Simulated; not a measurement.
Consider GaS/GaS/GaS (GaSe type multilayer).

The cell holds 12 atoms: 6 Ga and 6 S. Cell: a = 3.593 Å, b = 3.593 Å, c = 63.400 Å, α = 90.0°, β = 90.0°, γ = 120.0°. Regions: layer 1 (GaS), 4 atoms (2 Ga and 2 S); layer 2 (GaS), 4 atoms (2 Ga and 2 S); layer 3 (GaS), 4 atoms (2 Ga and 2 S). Vacuum lies along c.

```xyz
12
Lattice="3.5929 0.0000 0.0000 -1.7964 3.1115 0.0000 0.0000 0.0000 63.4000" Properties=species:S:1:pos:R:3
Ga    0.0000    2.0743   25.1973
Ga    0.0000    2.0743   22.7479
S     1.7964    1.0372   26.2841
S     1.7964    1.0372   21.6569
Ga    1.7964    1.0372   32.9241
Ga    1.7964    1.0372   30.4759
S     0.0000    2.0743   34.0103
S     0.0000    2.0743   29.3897
Ga    0.0000    2.0743   40.6521
Ga    0.0000    2.0743   38.2027
S     1.7964    1.0372   41.7431
S     1.7964    1.0372   37.1159
```

The structure was relaxed with PBE-D3(BJ). The runs that relaxed it are not among those shown.

Gaps computed with an electronic-structure code without a self-energy: PBE 1.87 eV, PBE+SOC 1.87 eV and HSE06 2.58 eV.

Q: Estimate the G0W0@PBE gap with 6×6×1 mesh, 942 empty bands, screening to 70 eV, PAW set soft_1 files.

About 2.71 eV: on its mesh the run moves the gap from 1.88 eV by +0.84 eV. Among the scalar-relativistic levels given, HSE06 is nearest (−0.13 eV). Bands and cutoff are finite, so the gap is not at the basis limit. The miss can reach some tenths of an eV and take either sign; the mesh is an error of its own. The mesh in the plane is coarse for a sheet; gap and any exciton binding can still move on denser ones. The many-body steps are scalar-relativistic: spin-orbit coupling is not in them.

Wall times in the study that this comes from, which may hold more runs than are used here (GaS, 12 atoms, k-mesh 6×6×1, cutoff 420 eV), all on 1 × NVIDIA H100 80GB HBM3 (shared by up to 6 runs) with 3 threads of AMD EPYC 7R13 (Zen 3), shared host:

| run | level | empty bands | screening cutoff | frequencies | wall time |
| --- | --- | --- | --- | --- | --- |
| SCF and bands | PBE | – | – | – | 10 s |
| G0W0 | PBE | 942 | 70 eV | contour deformation | 96 s |
| SCF and bands | HSE06 | – | – | – | 91 s |
| SCF and bands | PBE, spin-orbit | – | – | – | 8.4 s |

[Paths, hosts, dates, memory and timing lines, banners, echoed tables and standing remarks are left out of the program output.]

[Logs are printed without paths, hosts, clocks, repeated set-up lines and the standing remarks that a program may print on its own settings, such as how far it seeks lower states.]

[Runs of the session that timed out or met a known fault of the program may be left out.]

[Cells called generated may have been cut or substituted from an entry of the Crystallography Open Database or the Materials Project.]

[Hosts, paths, dates, database ids (printed as entryN), source tags and the programs' standing remarks are cut or masked in the printed files.]
